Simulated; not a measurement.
# Ru/BeO/Pd: conductance against the thickness of the layer

How fast does the current through Ru/BeO/Pd fall with each added layer? The lower electrode is Ru hcp(0001), the upper one Pd fcc(111); the barrier is BeO wurtzite(0001) (whole bilayers). In the first transport cell, after relaxation, the nearest pair of electrode and barrier is Ru–O at 2.15 Å, along the normal, at the lower face and Pd–Be at 2.39 Å, along the normal, at the upper one. All share a net of side 2.72 Å, which strains the lower electrode by +0.0 %, the upper one by -2.4 % and the barrier by +0.4 %, against typed lattice constants near PBE's. The first steps treat the bulk electrodes alone.

Calculated with an electronic-structure code; PBE DFT, plane waves, PAW files, in the first sound run; inputs show where later runs differ.

This is a report of a sequence of runs, with most program output left out.

### Step 1. Set-up

The structure is hexagonal, space group P6_3/mmc (No. 194). The conventional cell has a = 2.720 Å, b = 2.720 Å, c = 4.290 Å, α = 90.00°, β = 90.00°, γ = 120.00°. Nearest to Ru lie 12 Ru at 2.66 to 2.72 Å.

### Step 2. The strained electrode, 2 atoms, electrode Ru hcp(0001)

The electrode is held to the junction's net and relaxed along the normal; its spacing is used for the ideal lead layers.

input.yaml

```yaml
crystal:
  lattice:
    - [2.72, 0.0, 0.0]
    - [-1.36, 2.3555890983, 0.0]
    - [0.0, 0.0, 4.29]
  atoms:
    - { symbol: Ru, position: [0.0, 0.0, 0.0] }
    - { symbol: Ru, position: [0.3333333333, 0.6666666667, 0.5] }
kpoints:
  mp_grid: { grid: [18, 18, 7] }
scf:
  occupations: { method: fermi_dirac, width: 0.1 }
  max_iter: 150
hamiltonian:
  xc: pbe
relax:
  f_tol: 0.01
  max_steps: 40
  cell: { fix: [a, b, angles] }
```

The run is started by

```bash
dft run input.yaml --threads 4 --pin off --max-ram 12288MiB --backend cpu --events-out ev --progress --plain --runs-dir out
```

The job ended after 3.7 s (4 threads of Arm Neoverse V2, shared host; peak memory 0.37 GiB; 12 s of CPU time).

Step by step:

| step | energy less that of the first step (eV) | largest force component (eV/Å) | pressure (GPa) | volume (Å³) |
| --- | --- | --- | --- | --- |
| 1 | 0.0000 | 0.0000 | 0.75 | 27.49 |
| 2 | 0.0000 | 0.0000 | -0.30 | 27.58 |
| 3 | -0.0002 | 0.0000 | 0.16 | 27.54 |
| 4* | -0.0002 | 0.0000 | 0.15 | 27.54 |

Relaxation steps marked * repeat the geometry before them on a plane-wave basis chosen anew for their cell, so energy and pressure can jump there.

Forces are held to the 24 operations that the run works with; a distortion that breaks them can't arise in this run.

```csv
"conventional cell, symmetrised",before,after,change
a (Å),2.720,2.720,+0.0 %
b (Å),2.720,2.720,+0.0 %
c (Å),4.290,4.298,+0.2 %
volume (Å³/atom),13.74,13.77,+0.2 %
```

Final coordinates:

```cif
data_structure
_symmetry_space_group_name_H-M 'P 1'
_symmetry_Int_Tables_number 1
_cell_length_a 2.7200
_cell_length_b 2.7200
_cell_length_c 4.2978
_cell_angle_alpha 90.000
_cell_angle_beta 90.000
_cell_angle_gamma 120.000
_cell_volume 27.54
loop_
_atom_site_label
_atom_site_type_symbol
_atom_site_fract_x
_atom_site_fract_y
_atom_site_fract_z
_atom_site_occupancy
Ru1 Ru 0.00000 0.00000 0.00000 1
Ru2 Ru 0.33333 0.66667 0.50000 1
```

This step gave:

```yaml
free_energy: -11757.4034 eV
fermi_energy: 23.14 eV
pressure: 0.1548 GPa
```

### Step 3. The strained electrode, 3 atoms, electrode Pd fcc(111)

System of this step: Pd. The structure is trigonal, space group R-3m (No. 166). Conventional cell: a = 2.720 Å, b = 2.720 Å, c = 6.937 Å, α = 90.00°, β = 90.00°, γ = 120.00°. Pd has 12 Pd at 2.72 to 2.80 Å nearest.

input.yaml, the sections that differ from step 2:

```yaml
crystal:
  lattice:
    - [2.72, 0.0, 0.0]
    - [-1.36, 2.3555890983, 0.0]
    - [0.0, 0.0, 6.9374478388]
  atoms:
    - { symbol: Pd, position: [0.0, 0.0, 0.0] }
    - { symbol: Pd, position: [0.3333333333, 0.6666666667, 0.3333333333] }
    - { symbol: Pd, position: [0.6666666667, 0.3333333333, 0.6666666667] }
kpoints:
  mp_grid: { grid: [18, 18, 5] }
# scf, hamiltonian, relax: as in step 2
```

The job ended after 6.7 s (4 threads; peak memory 0.46 GiB).

Relaxation path:

```csv
step,energy less that of the first step (eV),largest force component (eV/Å),pressure (GPa),volume (Å³)
1,0.0000,0.0000,6.86,44.45
2,-0.0018,0.0000,5.03,44.91
3,-0.0021,0.0000,5.45,44.80
4*,-0.0023,0.0000,5.45,44.80
```

Relaxation steps marked * repeat the geometry before them on a plane-wave basis chosen anew for their cell, so energy and pressure can jump there.

Forces are held to the 36 operations that the run works with; a distortion that breaks them can't arise in this run.

```
conventional cell, symmetrised  before  after  change
                         a (Å)   2.720  2.720  +0.0 %
                         b (Å)   2.720  2.720  +0.0 %
                         c (Å)   6.937  6.992  +0.8 %
              volume (Å³/atom)   14.82  14.93  +0.8 %
```

Final coordinates:

```
Pd
1.0
     2.72000    0.00000    0.00000
    -1.36000    2.35559    0.00000
     0.00000    0.00000    6.99185
Pd
3
Cartesian
  0.0000 0.0000 0.0000
  0.0000 1.5704 2.3306
  1.3600 0.7852 4.6612
```

Numbers from this step:

```yaml
free_energy: -20918.6044 eV
fermi_energy: 19.52 eV
pressure: 5.445 GPa
```

### Step 4. Relaxation

System of this step: Ru/BeO/Pd. The cell holds 16 atoms: 4 Ru, 4 O, 4 Be and 4 Pd. Cell: a = 2.720 Å, b = 2.720 Å, c = 41.065 Å, α = 90.0°, β = 90.0°, γ = 120.0°. Vacuum lies along c.

The starting distances are typed guesses, too rough for a quantity that is exponential in distance. A short slab in vacuum serves: only the barrier and the layers next to it are taken over, and later cells can add or drop layers in the barrier's middle. The dipole correction removes the field that unlike faces would set up across the vacuum.

input.yaml

```yaml
crystal:
  lattice:
    - [2.72, 0.0, 0.0]
    - [-1.36, 2.3555890983, 0.0]
    - [0.0, 0.0, 41.0652019348]
  atoms:
    - { symbol: Ru, position: [0.0, 0.0, 0.1948121432] }
    - { symbol: Ru, position: [0.33333333, 0.66666667, 0.2470461491] }
    - { symbol: Ru, position: [0.0, 0.0, 0.299280155] }
    - { symbol: Ru, position: [0.33333333, 0.66666667, 0.3515141609] }
    - { symbol: O, position: [0.33333333, 0.66666667, 0.4043569547] }
    - { symbol: Be, position: [0.66666667, 0.33333333, 0.4175019544] }
    - { symbol: O, position: [0.66666667, 0.33333333, 0.4577919128] }
    - { symbol: Be, position: [0.33333333, 0.66666667, 0.4709369125] }
    - { symbol: O, position: [0.33333333, 0.66666667, 0.5112268709] }
    - { symbol: Be, position: [0.66666667, 0.33333333, 0.5243718705] }
    - { symbol: O, position: [0.66666667, 0.33333333, 0.5646618289] }
    - { symbol: Be, position: [0.33333333, 0.66666667, 0.5778068286] }
    - { symbol: Pd, position: [0.33333333, 0.66666667, 0.6362504716] }
    - { symbol: Pd, position: [0.66666667, 0.33333333, 0.6925629333] }
    - { symbol: Pd, position: [0.0, 0.0, 0.7488753951] }
    - { symbol: Pd, position: [0.33333333, 0.66666667, 0.8051878568] }
kpoints:
  mp_grid: { grid: [12, 12, 1] }
scf:
  occupations: { method: fermi_dirac, width: 0.1 }
  max_iter: 150
hamiltonian:
  xc: pbe
efield:
  axis: 3
  dipole_correction: true
relax:
  f_tol: 0.04
  max_steps: 60
output:
  forces: true
```

The job ended after 49 s (4 threads; peak memory 1.1 GiB).

This run has no spin polarisation, although Ru can carry a moment.

Relaxation path:

| step | energy less that of the first step (eV) | largest force component (eV/Å) |
| --- | --- | --- |
| 1 | 0.0000 | 0.7914 |
| 2 | -0.0813 | 0.5419 |
| 3 | -0.1012 | 0.2209 |
| 4 | -0.1080 | 0.0762 |
| 5 | -0.1085 | 0.0522 |
| 6 | -0.1086 | 0.0275 |

The run keeps the 6 symmetry operations that it works with, so distortions that break them were not tested.

The atoms that moved most (Å):

| atom | dx | dy | dz | length |
| --- | --- | --- | --- | --- |
| Ru1 | 0.000 | 0.000 | 0.150 | 0.150 |
| Ru3 | 0.000 | 0.000 | 0.100 | 0.100 |
| Ru2 | 0.000 | 0.000 | 0.085 | 0.085 |
| Be6 | 0.000 | 0.000 | -0.078 | 0.078 |
| Be8 | 0.000 | 0.000 | -0.061 | 0.061 |
| Pd13 | 0.000 | 0.000 | -0.057 | 0.057 |
| Be10 | 0.000 | 0.000 | -0.055 | 0.055 |
| Be12 | 0.000 | 0.000 | -0.046 | 0.046 |

This step gave:

- free energy: -54055.9408 eV
- Fermi energy: 9.366 eV
- work function, upper face: 5.263 eV
- work function, lower face: 4.950 eV
- dipole moment: -0.01107 e·Å
- dipole field: -0.007613 V/Å

The largest force component on a free atom ends at 0.028 eV/Å. The work functions of the outer faces are 4.95 and 5.26 eV.

### Step 5. Transmission over a wide range of energy

This step: PBE DFT, plane waves, PAW files; ballistic transmission by layer matching between semi-infinite leads.

System of this step: Ru/BeO/Pd. The cell holds 27 atoms: 11 Ru, 4 O, 4 Be and 8 Pd. Cell: a = 2.720 Å, b = 2.720 Å, c = 63.373 Å, α = 90.0°, β = 90.0°, γ = 120.0°. Regions: left electrode, 11 atoms (11 Ru); barrier, 8 atoms (4 O and 4 Be); right electrode, 8 atoms (8 Pd). Vacuum lies along c.

The relaxed core is set between ideal electrode layers (this cell holds 8 atomic planes between the electrodes; where that differs from the relaxed slab, whole periods were copied in or cut out without a new relaxation), which the solver continues as semi-infinite leads. A wide energy window on a coarse mesh (18×18) shows where the Fermi level lies against the barrier's bands; the projected density of states shows how far the metals' states reach in.

input.yaml

```yaml
crystal:
  lattice:
    - [2.72, 0.0, 0.0]
    - [-1.36, 2.3555890983, 0.0]
    - [0.0, 0.0, 63.3725968947]
  atoms:
    - { symbol: Ru, position: [0.33333333, 0.66666667, 0.1104578373] }
    - { symbol: Ru, position: [0.0, 0.0, 0.144366994] }
    - { symbol: Ru, position: [0.33333333, 0.66666667, 0.1782761506] }
    - { symbol: Ru, position: [0.0, 0.0, 0.2121853073] }
    - { symbol: Ru, position: [0.33333333, 0.66666667, 0.2460944639] }
    - { symbol: Ru, position: [0.0, 0.0, 0.2800036206] }
    - { symbol: Ru, position: [0.33333333, 0.66666667, 0.3139127772] }
    - { symbol: Ru, position: [0.0, 0.0, 0.3478219339] }
[... 15 atom lines left out ...]
    - { symbol: Pd, position: [0.66666667, 0.33333333, 0.7792129553] }
    - { symbol: Pd, position: [0.0, 0.0, 0.8159893577] }
    - { symbol: Pd, position: [0.33333333, 0.66666667, 0.8527657602] }
    - { symbol: Pd, position: [0.66666667, 0.33333333, 0.8895421627] }
kpoints:
  mp_grid: { grid: [12, 12, 1] }
scf:
  occupations: { method: fermi_dirac, width: 0.1 }
  max_iter: 150
hamiltonian:
  xc: pbe
output:
  transmission:
    kmesh: [18, 18]
    e_range: [-3, 3]
    de: 0.1
    leads: [[4, 6], [23, 24]]
  dos: { projected: true, e_range: [-6, 5], de: 0.05 }
  write_potential: true
  write_density: true
  volumetric_format: npy
  elf: true
```

Run time: 2.3 min. Hardware: 4 threads; peak memory 3 GiB.

Numbers from this step:

```
free energy                                         : -123098.3178 eV
Fermi energy                                        : 14.60 eV
level to which the leads are filled                 : 0 eV from the Fermi level
transmission at the Fermi level (a spin, zone mean) : 5.93e-5
channels of the lower lead                          : 1.414
channels of the upper lead                          : 1.012
potential step in the lower lead                    : 51.5 meV
potential step in the upper lead                    : 4.5 meV
```

One spin. The transmission, zone mean by energy, zero at the Fermi level:

energy (eV), transmission, zone mean and a bar:
```
    -3.00    0.00185 #############
    -2.80    0.00323 #######################
    -2.70    0.00426 ##############################
    -2.60    0.00330 #######################
    -2.40    0.00204 ##############
    -2.30    0.00213 ###############
    -2.20    0.00171 ############
    -2.00    0.00187 #############
    -1.80    0.00125 #########
    -1.60    0.00131 #########
    -1.40    0.00286 ####################
    -1.30    0.00114 ########
    -1.10    0.00035 ##
    -0.90    0.00036 ##
    -0.70    0.00013 #
    -0.50    0.00015 #
    -0.30    0.00010 
    -0.10    0.00007 
     0.00    0.00006 
     0.10    0.00005 
     0.30    0.00004 
     0.50    0.00004 
     0.70    0.00008 
     0.90    0.00008 
     1.10    0.00010 
     1.30    0.00012 #
     1.60    0.00015 #
     1.80    0.00022 #
     2.00    0.00006 
     2.20    0.00008 
     2.40    0.00006 
     2.60    0.00006 
     2.80    0.00009 
     3.00    0.00022 #
```

One spin. Table of open channels, zone mean by energy, zero at the Fermi level:

```
energy (eV)  lower lead  upper lead
      -3.00        1.16        1.37
      -2.80        1.78        1.51
      -2.60        1.78        1.94
      -2.40        1.59        1.75
      -2.20        1.73        1.81
      -2.00        1.44        1.86
      -1.80        1.62        1.85
      -1.60        1.78        1.99
      -1.30        1.63        1.86
      -1.10        1.51        1.91
      -0.90        1.47        1.74
      -0.70        1.60        1.83
      -0.50        1.58        1.76
      -0.30        1.34        1.85
      -0.10        1.43        1.38
       0.00        1.41        1.01
       0.10        1.41       0.883
       0.30        1.38       0.485
       0.50        1.36       0.522
       0.70        1.49       0.537
       0.90        1.75       0.574
       1.10        1.83       0.574
       1.30        1.92       0.620
       1.60        1.57       0.694
       1.80        1.05       0.694
       2.00       0.574       0.694
       2.20       0.648       0.713
       2.40       0.648       0.731
       2.60       0.667       0.787
       2.80       0.759       0.787
       3.00       0.759       0.787
```

Transmission over k1 and k2. At 0.0000 eV from the Fermi level; zeros and values more than six decades under the largest are shown at that floor.

log10 of the mean of each cell; the least values stand at a floor. Values, 12 rows by 16 columns:
```
-4.4 -4.4 -4.4 -5.7 -8.2 -8.2 -5.7 -4.5 -4.4 -4.3 -5.2 -5.9 -6.4 -6.5 -6.0 -5.4
-5.1 -4.7 -4.8 -5.5 -5.5 -5.8 -5.9 -5.2 -4.7 -4.8 -5.2 -5.7 -6.7 -8.2 -7.1 -6.1
-5.9 -8.2 -5.7 -4.6 -4.4 -4.7 -4.7 -4.6 -4.4 -4.9 -6.4 -6.4 -6.1 -6.4 -6.9 -6.4
-5.6 -8.2 -6.1 -4.8 -4.8 -5.0 -4.6 -4.6 -4.8 -4.9 -4.9 -6.0 -6.6 -5.7 -5.8 -5.9
-4.6 -4.8 -5.7 -4.8 -4.8 -4.6 -4.2 -3.4 -3.4 -4.4 -4.8 -4.8 -5.1 -5.5 -4.7 -4.6
-4.3 -4.4 -4.5 -4.6 -4.6 -4.7 -4.2 -3.0 -2.4 -3.2 -4.3 -4.8 -4.5 -4.8 -4.3 -4.4
-4.4 -4.4 -4.6 -5.4 -4.8 -4.8 -4.7 -4.3 -3.1 -3.2 -4.2 -4.7 -4.7 -4.8 -5.6 -4.5
-5.2 -5.5 -5.3 -5.7 -6.5 -5.1 -4.8 -4.8 -4.4 -4.3 -4.4 -4.8 -4.8 -5.0 -6.3 -5.9
-5.9 -6.4 -6.6 -6.2 -6.1 -6.8 -6.1 -4.6 -4.6 -4.9 -5.0 -4.9 -4.5 -4.8 -6.1 -8.2
-5.6 -6.4 -8.2 -7.2 -6.3 -5.7 -5.6 -5.4 -4.7 -4.8 -5.0 -4.9 -4.7 -5.0 -5.7 -5.6
-4.6 -5.6 -6.2 -6.8 -6.5 -5.9 -5.0 -4.3 -4.3 -4.8 -6.0 -8.2 -8.2 -5.7 -4.3 -4.3
-4.3 -4.5 -5.1 -5.7 -5.9 -5.6 -5.0 -4.3 -4.4 -4.3 -5.1 -5.7 -6.0 -5.5 -4.7 -4.3
```
Columns: k1 (b1) from -0.5 to 0.444; rows upwards: k2 (b2) from -0.5 to 0.444.

Open channels of the lower lead over k1 and k2. At 0.0000 eV from the Fermi level.

Ten even steps from '0' (0.00) to '9' (3.00):
```
999300039993333333
399300003993333333
333333333333333333
300366666630033333
300366666663003333
300366666666300333
330366666666630333
993366669966663399
999366669996666399
999336666996666339
333303666666666303
333300366666666300
333330036666666300
333333003666666300
333333333333333333
333333339930000399
933333339993000399
993333339993333339
```
Columns: k1 (b1) from -0.5 to 0.444; rows upwards: k2 (b2) from -0.5 to 0.444.

Open channels of the upper lead over k1 and k2. At 0.0000 eV from the Fermi level.

Ten even steps from '_' (0.00) to '@' (2.00):
```
@@@@++++++++++++++@@@@++++++++++++++
++++@@++++____++++@@++++++@@____@@++
++++++++++++++++++++++++++++______++
++++++++++++++++++++++++++++++____++
++++__++++++++++++++++++__++++++@@++
++++__++++++++++++++++++++__++++++++
++++++++++++++++++++++++++++++++++++
@@++++++++++++++++++++++++++++++++@@
++@@@@++++++++++++++++++++++++++@@@@
@@@@++++++++++++++++++++++++++++++++
++++++++++++++++++++++++++++++++++++
++++++++++__++++++++++++++++++++__++
++++@@++++++__++++++++++++++++++__++
++++____++++++++++++++++++++++++++++
++++______++++++++++++++++++++++++++
++++@@____@@++++++@@++++____++++@@++
@@++++++++++++++@@@@++++++++++++++@@
++@@++++++++++++@@++@@++++++++++++@@
```
Columns: k1 (b1) from -0.5 to 0.444; rows upwards: k2 (b2) from -0.5 to 0.444.

Projected DOS an atom over height of the atomic layer and energy from the Fermi level. Layers: Ru Ru Ru Ru Ru Ru Ru Ru Ru Ru Ru O Be O Be O Be O Be Pd Pd Pd Pd Pd Pd Pd Pd; projections on atoms miss part of the total, and the computed bands can run out at the top of the range; a column is the mean of 2 neighbouring layers, the last of those left over.

Ten even steps from '_' (0.00 states/eV) to '@' (2.43 states/eV), each cell a mean:
```
____________________________
____________________________
____________________________
____________________________
..__________________________
..........__________________
::--------::________________
**########--________________
++======++::________________
++--------::________::::::::
==------::::______::@@%%%%@@
==--------::______--##****@@
++==++====::______++%%####@@
%%********==______==******@@
**********==______++%%%%%%@@
**##****##--______==%%%%%%##
--------==::..____--######**
++++++++++==::..__--******++
==++++++======--::--%%##%%**
++========++::--::..**##**..
==********==::::--____..____
::++====++--::::--__________
```
Columns: height of the atomic layer (Å) from 8.07 to 56.4 (not evenly spaced); rows upwards: energy from the Fermi level (eV) from -6 to 5.05.

ELF in the ca plane at fractional y = 0.667, with atoms of Ru and O and Be and Pd within 0.2 Å of it. It is the smooth field of the valence electrons, not physical close to the nuclei.

Ten even steps from '0' (0.01) to '9' (0.83), each cell a mean:
```
35532333333235532323321012211478841013211478
35532333333235432323321012211478841012211478
23323334433323323334421368741257731368741257
32233367753332233477741699971134313799972124
33333375573333342574752885882000006985883000
33333375573333332574752885882000006985883000
32233367763332333477741699971023203899972023
33333334433333333345421378841257731478841257
```
Columns run along c (16.0 Å, from fractional 0.34 to 0.59 of the cell), rows up along a (2.7 Å). Atoms in or near the plane, at fractional coordinates: Ru at (0.38, 0.33), Ru at (0.45, 0.33), O at (0.48, 0.33), Be at (0.52, 0.33), O at (0.55, 0.33).

Electrostatic potential energy in the ca plane at fractional y = 0.667, with atoms of Ru and O and Be and Pd within 0.2 Å of it. With pseudopotentials it is smooth inside the atoms' cores, unlike the true potential.

Ten even steps from '0' (-35 eV) to '9' (17 eV), each cell a mean:
```
88999999999988899999999999999985479986468999
88999899999988899899999999999975479986468999
88999988999888999888999975689987689998679998
58999755786458999755799720159999899999899984
17998511572017998510488400028999999999999961
17998511572017998510488400028999999999999961
58999744786358999744689620158999999999899983
89999888999888999888899865689987789998779997
```
Columns run along c (16.0 Å, from fractional 0.49 to 0.74 of the cell; values clipped at the 3rd and 97th percentile), rows up along a (2.7 Å). Atoms in or near the plane, at fractional coordinates: Be at (0.52, 0.33), O at (0.55, 0.33), Be at (0.59, 0.33), Pd at (0.63, 0.33).

Valence density in the ca plane at fractional y = 0.667, with atoms of Ru and O and Be and Pd within 0.2 Å of it. It is the smooth field of the valence electrons, not physical close to the nuclei.

Ten steps, logarithmic in the rise over the least value, from '0' (0 e/Å³) to '9' (13 e/Å³), each cell a mean:
```
11013332000111012332000122211135542134653111
11013432000111012332000122211135542124553111
32012331012332012332001245531124432123432123
53101221135653101221112478852112221012221136
74100100247875200100112699973111110001111248
74100100247875200000113699973111110001111248
63101111135764101111012478852112211012221136
32012321013432002221001245531123431123432124
```
Columns run along c (16.0 Å, from fractional 0.49 to 0.74 of the cell), rows up along a (2.7 Å). Atoms in or near the plane, at fractional coordinates: Be at (0.52, 0.33), O at (0.55, 0.33), Be at (0.59, 0.33), Pd at (0.63, 0.33).

At the Fermi level the transmission is 5.9e-5, as a zone mean for one spin on this coarse mesh. At the Fermi level the layers of this cell's barrier hold from 1.5e-4 to 0.041 states an eV and atom. In the worse lead the potential repeats within 52 meV, which the program flags as too much for a lead, so G carries that doubt.

(Part 1 of 3 ends here.)

[Logs are printed without paths, hosts, clocks, repeated set-up lines and the standing remarks that a program may print on its own settings, such as how far it seeks lower states.]

[Hosts, paths, dates, database ids (printed as entryN), source tags and the programs' standing remarks are cut or masked in the printed files.]
